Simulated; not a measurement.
**Simulated STM of Ir(100)-c(2x2)-P, top site**

What would an STM show on Ir(100)-c(2x2)-P, top site at several biases?

Main program and level: unnamed code; plane-wave DFT, PBE, built-in PAW, in the first sound run; inputs show where later runs differ.

**1. The structure**

The cell holds 9 atoms: 8 Ir and 1 P. Its edges and angles: a = 3.840 Å, b = 3.840 Å, c = 25.289 Å, α = 90.0°, β = 90.0°, γ = 90.0°. Vacuum lies along c.

**2. Relaxation**

The structure is relaxed first, because levels and dipoles at a surface follow the positions of the outer atoms.

Contents of input.yaml:

```yaml
crystal:
  lattice:
    - [3.84, 0.0, 0.0]
    - [0.0, 3.84, 0.0]
    - [0.0, 0.0, 25.2891136787]
  atoms:
    - { symbol: Ir, position: [0.0, 0.5, 0.3361130053] }
    - { symbol: Ir, position: [0.5, 0.0, 0.3361130053] }
    - { symbol: Ir, position: [0.0, 0.0, 0.4120350018] }
    - { symbol: Ir, position: [0.5, 0.5, 0.4120350018] }
    - { symbol: Ir, position: [0.0, 0.5, 0.4879569983] }
    - { symbol: Ir, position: [0.5, 0.0, 0.4879569983] }
    - { symbol: Ir, position: [0.0, 0.0, 0.5638789948] }
    - { symbol: Ir, position: [0.5, 0.5, 0.5638789948] }
    - { symbol: P, position: [0.0, 0.0, 0.6638869947] }
kpoints:
  mp_grid: { grid: [7, 7, 1] }
hamiltonian:
  xc: pbe
scf:
  occupations: { method: fermi_dirac, width: 0.1 }
  convergence: { dr2_threshold: 1.0e-08 }
efield:
  axis: 3
  dipole_correction: true
  ramp_position: 0.97
  ramp_width: 0.06
relax:
  f_tol: 0.015
  max_steps: 90
  constraints: [{ sites: [0, 1, 2, 3] }]
output:
  write_potential: true
  write_density: true
  volumetric_format: npy
```

The run is started by

```
$ dft run input.yaml --threads 4 --pin off --max-ram 6144MiB --backend cpu --events-out ev --progress --plain --runs-dir out
```

Numbers of over 12 decimals in the logs are rounded to 6 here.

The program printed:

```text
Engine: dft, aarch64-unknown-linux-gnu
Pseudopotentials: kind: paw
Pseudopotential: Ir, paw, valence charge 17, recommended cutoff 420 eV (normal), Ir.paw
Pseudopotential: P, paw, valence charge 5, recommended cutoff 420 eV (normal), P.paw
Functional definition: PBE
  parameter kappa = 0.804
  parameter beta = 0.066725
  exchange = pbe_x(kappa = kappa, mu = beta*pi^2/3)
  correlation = pbe_c(beta = beta)
Crystal: 9 atoms, lattice volume = 372.903 Å³
Basis set: ecut = 420 eV, 7301 PW (Γ), exchange–correlation on 54×54×360 points (8 copies of the dense FFT grid, shifted against one another)
Bands: 85, of which v1, the nominal top of the filled ones, is band 71 counted from 1 (70 counted from 0)
Symmetry: 8 space group operations
Space group: P4mm (ITA 99), of the structure as read, at distance tolerance 7.2e-5 Å
k-points: 10 of 49
Non-local potential: Ir, projectors of the file, l = 0: 3, l = 1: 2, l = 2: 2, l = 3: 1
Non-local potential: P, projectors of the file, l = 0: 2, l = 1: 2, l = 2: 2
PAW form: soft (Blöchl's): semilocal exchange-correlation on the pseudo side does not see the compensation charge
PAW one-centre angular grid: Ir, 590 points (default); XC on 64 Gauss nodes
PAW one-centre angular grid: P, 110 points (default); XC on 64 Gauss nodes
Initial density: superposition of atomic densities (neutral atoms: chi_scale 0, normalization atom), corrected by the library's trained network
Initial wavefunctions: pseudopotential atomic-orbital guess
Functional: x = pbe(κ = 0.804, μ = 0.219515), c = pbe(β = 0.066725)
SCF iter   1: F=—  HF=-96232.456335 eV  |F-HF|=—  |Δ(HF+E_count)|=         —  Δρ=1.25e-2  dr2=1.29e1  ethr=1.77e-3  p=0.055 e·Å  D=2.68e-2 V/Å  ΔV_dip=-0.68 eV  dr2_dipole=5.30e0  V_vac-E_F(+/−)=4.62/5.30 eV  ⟨swp⟩=7.9  Hψ=3656  notcnv=0  defer=2
efield: sawtooth ramp at fractional position 0.9700 (set: `efield.ramp_position`, or a place that a band, a saddle search or an elastic batch's reference lends), width 0.0600; the density the first Hamiltonian is built on has a dipole p = 0.055 e·Å; the dipole correction subtracts the counter field D = 2.68e-2 V/Å, which shifts the + side's vacuum level by -0.68 eV against the − side's; the planar-averaged density in the ramp window peaks in size at 6.8e-6 e/Å³
preconditioner: auto → LDOS  [metal: Δε(μ)=0.029 eV  Ē_g=5.738 eV  σ=0.100 eV  W_gap=0.07  n_scr=74 (ndim 8)  ℏωp=16.9 eV  f_vac=0.555  D(μ)=11.33/eV (n_scr^D=82)  β→1.0]
SCF iter   2: F=—  HF=-96232.260219 eV  |F-HF|=—  |Δ(HF+E_count)|=   1.96e-1  Δρ=3.36e-3  dr2=1.99e-1  ethr=1.77e-3  p=0.025 e·Å  D=1.19e-2 V/Å  ΔV_dip=-0.30 eV  dr2_dipole=6.39e-2  V_vac-E_F(+/−)=5.24/5.54 eV  ⟨swp⟩=2.3  Hψ=1036  notcnv=0  defer=6
SCF iter   3: F=—  HF=-96232.257166 eV  |F-HF|=—  |Δ(HF+E_count)|=   3.05e-3  Δρ=1.52e-3  dr2=3.64e-2  ethr=1.41e-4  p=0.027 e·Å  D=1.30e-2 V/Å  ΔV_dip=-0.33 eV  dr2_dipole=2.56e-3  V_vac-E_F(+/−)=5.17/5.50 eV  ⟨swp⟩=2.0  Hψ=1343  notcnv=0  defer=6
SCF iter   4: F=—  HF=-96232.252759 eV  |F-HF|=—  |Δ(HF+E_count)|=   4.41e-3  Δρ=3.29e-4  dr2=1.18e-3  ethr=2.58e-5  p=0.031 e·Å  D=1.51e-2 V/Å  ΔV_dip=-0.38 eV  dr2_dipole=2.11e-4  V_vac-E_F(+/−)=5.17/5.56 eV  ⟨swp⟩=2.1  Hψ=1287  notcnv=0  defer=6
SCF iter   5: F=—  HF=-96232.252732 eV  |F-HF|=—  |Δ(HF+E_count)|=   2.68e-5  Δρ=1.22e-4  dr2=1.26e-4  ethr=8.37e-7  p=0.032 e·Å  D=1.55e-2 V/Å  ΔV_dip=-0.39 eV  dr2_dipole=4.01e-6  V_vac-E_F(+/−)=5.18/5.57 eV  ⟨swp⟩=3.2  Hψ=1558  notcnv=0  defer=6
SCF iter   6: F=—  HF=-96232.252751 eV  |F-HF|=—  |Δ(HF+E_count)|=   1.87e-5  Δρ=4.72e-5  dr2=1.85e-5  ethr=8.90e-8  p=0.033 e·Å  D=1.58e-2 V/Å  ΔV_dip=-0.40 eV  dr2_dipole=9.16e-7  V_vac-E_F(+/−)=5.18/5.58 eV  ⟨swp⟩=2.0  Hψ=1251  notcnv=0  defer=6
SCF iter   7: F=—  HF=-96232.252726 eV  |F-HF|=—  |Δ(HF+E_count)|=   2.42e-5  Δρ=1.52e-5  dr2=1.87e-6  ethr=1.31e-8  p=0.033 e·Å  D=1.60e-2 V/Å  ΔV_dip=-0.40 eV  dr2_dipole=3.75e-9  V_vac-E_F(+/−)=5.18/5.59 eV  ⟨swp⟩=2.1  Hψ=1262  notcnv=0  defer=6
SCF iter   8: F=—  HF=-96232.251840 eV  |F-HF|=—  |Δ(HF+E_count)|=   8.86e-4  Δρ=5.35e-6  dr2=2.35e-7  ethr=1.33e-9  p=0.033 e·Å  D=1.60e-2 V/Å  ΔV_dip=-0.40 eV  dr2_dipole=3.82e-9  V_vac-E_F(+/−)=5.18/5.59 eV  ⟨swp⟩=2.3  Hψ=1313  notcnv=0  defer=6
SCF iter   9: F=—  HF=-96232.251840 eV  |F-HF|=—  |Δ(HF+E_count)|=   4.14e-7  Δρ=1.68e-6  dr2=1.80e-8  ethr=1.67e-10  p=0.033 e·Å  D=1.60e-2 V/Å  ΔV_dip=-0.40 eV  dr2_dipole=4.40e-10  V_vac-E_F(+/−)=5.18/5.59 eV  ⟨swp⟩=3.0  Hψ=1451  notcnv=0  defer=6
SCF iter  10: F=-96232.251840 eV  HF=-96232.251840 eV  |F-HF|=2.33e-8  |Δ(HF+E_count)|=   5.12e-8  Δρ=7.06e-7  dr2=2.67e-9  ethr=7.09e-12  p=0.033 e·Å  D=1.60e-2 V/Å  ΔV_dip=-0.40 eV  dr2_dipole=1.64e-12  V_vac-E_F(+/−)=5.18/5.59 eV  ⟨swp⟩=10.2  Hψ=5956  notcnv=0
SCF 1 converged in 10 iterations: F = -96232.251840 eV  dr2 = 2.67e-9
  greatest PAW one-centre occupation: 1.000 electrons in one spin orbital (limit 2), on the Ir atom at site 5 (counted from 0), in its partial waves of l = 0
relax step   1: F+E_penalty+E_count = -96232.25184048 eV  Δ(F+E_penalty+E_count) = +0.000e0 eV  max|allowed force component| = 3.495e0 eV/Å  Δτ_max = 0.0000 Å  (10 SCF iters, accepted)
Initial density: handed on by an earlier stage of this run
Initial wavefunctions: those handed on with the density
iter 1 solved again at ethr=2.34e-4 eV; its pass at ethr=3.10e-3 eV (dr2=3.30e-1 eV) is discarded
SCF iter   1: F=—  HF=-96233.204738 eV  |F-HF|=—  |Δ(HF+E_count)|=         —  Δρ=5.96e-3  dr2=3.11e-1  ethr=2.34e-4  p=0.033 e·Å  D=1.60e-2 V/Å  ΔV_dip=-0.40 eV  dr2_dipole=1.02e-1  V_vac-E_F(+/−)=5.16/5.57 eV  ⟨swp⟩=1.9  Hψ=3251  notcnv=0  defer=5
efield: sawtooth ramp at fractional position 0.9700 (set: `efield.ramp_position`, or a place that a band, a saddle search or an elastic batch's reference lends), width 0.0600; the density the first Hamiltonian is built on has a dipole p = 0.033 e·Å; the dipole correction subtracts the counter field D = 1.60e-2 V/Å, which shifts the + side's vacuum level by -0.40 eV against the − side's; the planar-averaged density in the ramp window peaks in size at 2.4e-6 e/Å³
preconditioner: auto → LDOS  [metal: Δε(μ)=0.010 eV  Ē_g=5.896 eV  σ=0.100 eV  W_gap=0.03  n_scr=74 (ndim 8)  ℏωp=16.9 eV  f_vac=0.561  D(μ)=9.55/eV (n_scr^D=60)  β→1.0]
SCF iter   2: F=—  HF=-96233.190496 eV  |F-HF|=—  |Δ(HF+E_count)|=   1.42e-2  Δρ=3.27e-3  dr2=8.98e-2  ethr=2.21e-4  p=0.055 e·Å  D=2.66e-2 V/Å  ΔV_dip=-0.67 eV  dr2_dipole=9.15e-4  V_vac-E_F(+/−)=4.91/5.59 eV  ⟨swp⟩=2.9  Hψ=1646  notcnv=0  defer=5
[...]
SCF iter   8: F=—  HF=-96233.141929 eV  |F-HF|=—  |Δ(HF+E_count)|=   7.63e-8  Δρ=3.70e-6  dr2=2.57e-7  ethr=1.34e-9  p=0.073 e·Å  D=3.53e-2 V/Å  ΔV_dip=-0.89 eV  dr2_dipole=5.76e-8  V_vac-E_F(+/−)=4.67/5.57 eV  ⟨swp⟩=2.0  Hψ=1229  notcnv=0  defer=8
SCF iter   9: F=-96233.141929 eV  HF=-96233.141929 eV  |F-HF|=2.98e-8  |Δ(HF+E_count)|=   1.20e-7  Δρ=1.42e-6  dr2=5.83e-9  ethr=7.09e-12  p=0.073 e·Å  D=3.53e-2 V/Å  ΔV_dip=-0.89 eV  dr2_dipole=3.63e-10  V_vac-E_F(+/−)=4.67/5.57 eV  ⟨swp⟩=9.0  Hψ=6937  notcnv=0
SCF 3 converged in 9 iterations: F = -96233.141929 eV  dr2 = 5.83e-9
relax step   3: F+E_penalty+E_count = -96233.14192934 eV  Δ(F+E_penalty+E_count) = +2.519e-2 eV  max|allowed force component| = 3.773e0 eV/Å  Δτ_max = 0.1947 Å  (9 SCF iters, rejected (line search))
[...]
relax step   4: F+E_penalty+E_count = -96233.32345439 eV  Δ(F+E_penalty+E_count) = -1.563e-1 eV  max|allowed force component| = 8.876e-1 eV/Å  Δτ_max = 0.0928 Å  (9 SCF iters, accepted)
[...]
relax step   5: F+E_penalty+E_count = -96233.34583426 eV  Δ(F+E_penalty+E_count) = -2.238e-2 eV  max|allowed force component| = 2.406e-1 eV/Å  Δτ_max = 0.0972 Å  (9 SCF iters, accepted)
SCF iter   1: F=—  HF=-96233.349587 eV  |F-HF|=—  |Δ(HF+E_count)|=         —  Δρ=8.46e-4  dr2=6.51e-3  ethr=3.41e-5  p=0.064 e·Å  D=3.12e-2 V/Å  ΔV_dip=-0.79 eV  dr2_dipole=1.87e-3  V_vac-E_F(+/−)=4.79/5.58 eV  ⟨swp⟩=2.3  Hψ=1610  notcnv=0  defer=8
efield: sawtooth ramp at fractional position 0.9700 (set: `efield.ramp_position`, or a place that a band, a saddle search or an elastic batch's reference lends), width 0.0600; the density the first Hamiltonian is built on has a dipole p = 0.064 e·Å; the dipole correction subtracts the counter field D = 3.12e-2 V/Å, which shifts the + side's vacuum level by -0.79 eV against the − side's; the planar-averaged density in the ramp window peaks in size at 2.4e-6 e/Å³
preconditioner: auto → LDOS  [metal: Δε(μ)=0.018 eV  Ē_g=5.963 eV  σ=0.100 eV  W_gap=0.05  n_scr=74 (ndim 8)  ℏωp=16.9 eV  f_vac=0.569  D(μ)=9.26/eV (n_scr^D=60)  β→1.0]
SCF iter   2: F=—  HF=-96233.349184 eV  |F-HF|=—  |Δ(HF+E_count)|=   4.03e-4  Δρ=2.49e-4  dr2=3.93e-4  ethr=4.62e-6  p=0.063 e·Å  D=3.07e-2 V/Å  ΔV_dip=-0.78 eV  dr2_dipole=2.61e-6  V_vac-E_F(+/−)=4.80/5.58 eV  ⟨swp⟩=2.0  Hψ=1399  notcnv=0  defer=7
SCF iter   3: F=—  HF=-96233.349139 eV  |F-HF|=—  |Δ(HF+E_count)|=   4.58e-5  Δρ=1.50e-4  dr2=1.30e-4  ethr=2.79e-7  p=0.064 e·Å  D=3.10e-2 V/Å  ΔV_dip=-0.78 eV  dr2_dipole=5.53e-7  V_vac-E_F(+/−)=4.80/5.58 eV  ⟨swp⟩=2.9  Hψ=1558  notcnv=0  defer=7
SCF iter   4: F=—  HF=-96233.349103 eV  |F-HF|=—  |Δ(HF+E_count)|=   3.61e-5  Δρ=3.35e-5  dr2=7.73e-6  ethr=9.19e-8  p=0.064 e·Å  D=3.09e-2 V/Å  ΔV_dip=-0.78 eV  dr2_dipole=1.21e-7  V_vac-E_F(+/−)=4.80/5.58 eV  ⟨swp⟩=2.9  Hψ=1437  notcnv=0  defer=7
SCF iter   5: F=—  HF=-96233.348185 eV  |F-HF|=—  |Δ(HF+E_count)|=   9.18e-4  Δρ=1.01e-5  dr2=8.44e-7  ethr=5.48e-9  p=0.064 e·Å  D=3.09e-2 V/Å  ΔV_dip=-0.78 eV  dr2_dipole=9.91e-9  V_vac-E_F(+/−)=4.80/5.58 eV  ⟨swp⟩=2.5  Hψ=1717  notcnv=0  defer=7
SCF iter   6: F=—  HF=-96233.348185 eV  |F-HF|=—  |Δ(HF+E_count)|=   4.50e-8  Δρ=3.01e-6  dr2=6.08e-8  ethr=5.99e-10  p=0.064 e·Å  D=3.09e-2 V/Å  ΔV_dip=-0.78 eV  dr2_dipole=9.74e-10  V_vac-E_F(+/−)=4.80/5.58 eV  ⟨swp⟩=2.2  Hψ=1316  notcnv=0  defer=7
SCF iter   7: F=-96233.348185 eV  HF=-96233.348185 eV  |F-HF|=1.76e-8  |Δ(HF+E_count)|=   1.44e-7  Δρ=9.37e-7  dr2=6.03e-9  ethr=7.09e-12  p=0.064 e·Å  D=3.09e-2 V/Å  ΔV_dip=-0.78 eV  dr2_dipole=6.93e-10  V_vac-E_F(+/−)=4.80/5.58 eV  ⟨swp⟩=11.0  Hψ=6687  notcnv=0
SCF 6 converged in 7 iterations: F = -96233.348185 eV  dr2 = 6.03e-9
relax step   6: F+E_penalty+E_count = -96233.34818484 eV  Δ(F+E_penalty+E_count) = -2.351e-3 eV  max|allowed force component| = 1.281e-2 eV/Å  Δτ_max = 0.0185 Å  (7 SCF iters, accepted)
NSCF: frozen V_eff on 10 k-points
the band table was solved once a step of the walk had ended and its energy, with any forces and stress, was formed, with the checks that follow a solve (4293 applications of the Hamiltonian). They found nothing against the state; the energy, forces and stress were not computed again (output.eigenvalues in the input reference)
WARN: The output density's exchange-correlation potential varies sharply where the density is thin. Do not read a vacuum level from v_tot or v_xc, or from such a field of the output density. On a cell that repeats whose density bears no net charge and no dipole along the vacuum's axis use v_es (v_loc + v_h of the components); under efield.dipole_correction with no amplitude use v_es + v_field, which holds any externa [...]
SCF converged after 7 iterations
Free energy (F): -96233.348185 eV
Harris-Foulkes:  -96233.348185 eV  (|F-HF|=1.76e-8)
Internal energy: -96233.036448 eV  (E = F + TS)
E sigma→0 (E₀):  -96233.192317 eV
Entropy (-TS):   -0.311737 eV (-34.637 meV/atom)
Fermi energy:    4.834560 eV
Dipole field:    D = 0.030906 V/Å  (p = 0.063692 e·Å, saw-weighted, corrected)
Work function:   Φ+ = 4.7977 eV   Φ− = 5.5793 eV
Levels:          The Fermi level and band energies are counted from a zero that moves with the ramp; work functions are not
--- Per-component energies (eV) ---
  E_band       = -3460.164243
  E_kinetic    = 5039.987965
  E_local      = -246832.983471  (includes V_loc(G=0)·N_el)
  E_nonlocal   = 618.093969
  E_hartree    = 121010.816476
  E_xc         = -2195.585238
  E_vxc        = -2448.273385  (∫ρ·V_xc dr)
  E_paw        = -74356.996463  (= ΣΔE_a)
  E_vpaw       = -1863.310257  (= ΣTr[D̂ρ^β])
  E_aug_tail   = 0.000448  (compensation charges beyond the density's cutoff)
  E_efield     = 0.000984  (sawtooth field / dipole correction)
  E_vefield    = 4.662115  (∫n·V_field dr)
  E_ewald      = 100483.628882
  E_smearing   = -0.311737  (= −TS)
  E_closure    = 0.000000  (closes the sum)
  Σ components = -96233.348185   (vs F -96233.348185, Δ=0.00e0)
--- Forces (eV/Å), atoms counted from 1 ---
  atom   1  Ir     0.00000000    -0.00000000     0.71865969
  atom   2  Ir     0.00000000    -0.00000000     0.71865969
  atom   3  Ir    -0.00000000    -0.00000000    -0.84270355
  atom   4  Ir    -0.00000000    -0.00000000    -0.59027652
  atom   5  Ir    -0.00000000     0.00000000     0.00232513
  atom   6  Ir     0.00000000    -0.00000000     0.00232513
  atom   7  Ir     0.00000000    -0.00000000     0.00782654
  atom   8  Ir    -0.00000000     0.00000000    -0.01281435
  atom   9  P     -0.00000000     0.00000000    -0.00396884
  max |Σ_I F_I| component: 3.29e-5 eV/Å
--- Band table (eV; the first three rows and the last of 10) ---
  k-point 0: bands = [... 67 lower, 5.0184, 5.2851, 5.5258, 5.7676, 5.7676, 5.8485, 6.0838, 6.1201, ... 10 higher]
  k-point 1: bands = [... 67 lower, 4.8239, 5.1210, 5.1986, 5.3921, 5.4846, 5.5423, 5.8065, 5.8606, ... 10 higher]
  k-point 2: bands = [... 67 lower, 4.3286, 4.3990, 4.4993, 4.7266, 4.8051, 4.8241, 5.2014, 5.5231, ... 10 higher]
  k-point 9: bands = [... 67 lower, 4.5968, 4.6700, 4.7811, 5.1163, 5.2051, 5.2305, 5.3609, 5.4244, ... 10 higher]
--- Relaxed structure (6 steps of the walk, 5 accepted, 0 SCFs on fresh bases) ---
  F+E_penalty+E_count = -96233.34818484 eV   max|allowed force component| = 1.281e-2 eV/Å
  atoms:
    - { symbol: Ir, position: [0.0, 0.500000, 0.3361130053] }
    - { symbol: Ir, position: [0.500000, 0.0, 0.3361130053] }
    - { symbol: Ir, position: [0.0, 0.0, 0.4120350018] }
    - { symbol: Ir, position: [0.500000, 0.500000, 0.4120350018] }
    - { symbol: Ir, position: [2.0333082983685053e-18, 0.500000, 0.489546] }
    - { symbol: Ir, position: [0.500000, 0, 0.489546] }
    - { symbol: Ir, position: [2.6649329685047496e-18, 0, 0.565962] }
    - { symbol: Ir, position: [0.500000, 0.500000, 0.564039] }
    - { symbol: P, position: [-1.8784740870479848e-17, 0.0, 0.649206] }
```

It took 55 s on 4 threads of Arm Neoverse V1, shared host; peak memory 1 GiB.

The steps of the relaxation:

| step | energy less that of the first step (eV) | largest force component (eV/Å) |
| --- | --- | --- |
| 1 | 0.0000 | 3.4953 |
| 2 | -0.9153 | 2.2830 |
| 3 | -0.8901 | 3.7735 |
| 4 | -1.0716 | 0.8876 |
| 5 | -1.0940 | 0.2406 |
| 6 | -1.0963 | 0.0128 |

Relaxation step 3 was tried and not accepted.

The run keeps the 8 symmetry operations that it works with, so distortions that break them were not tested.

The atoms that moved most (Å):

| atom | dx | dy | dz | length |
| --- | --- | --- | --- | --- |
| P9 | 0.000 | 0.000 | -0.371 | 0.371 |
| Ir7 | 0.000 | 0.000 | 0.053 | 0.053 |
| Ir6 | 0.000 | 0.000 | 0.040 | 0.040 |
| Ir5 | 0.000 | 0.000 | 0.040 | 0.040 |

This step gave:

```
energy at zero smearing        : -96233.1923 eV
work function, upper face      : 4.798 eV
work function, lower face      : 5.579 eV
dipole along the normal        : 0.06369 e·Å
step between the vacuum levels : -0.7816 eV
```

The relaxation took 6 steps and lowered the energy by 1.1 eV; the largest force on the free atoms ends at 0.013 eV/Å.

The work function of the upper face is 4.80 eV.

[end of part 1 of 3]

[Logs are printed without paths, hosts, clocks, repeated set-up lines and the standing remarks that a program may print on its own settings, such as how far it seeks lower states.]

[Hosts, paths, dates, database ids (printed as entryN), source tags and the programs' standing remarks are cut or masked in the printed files.]
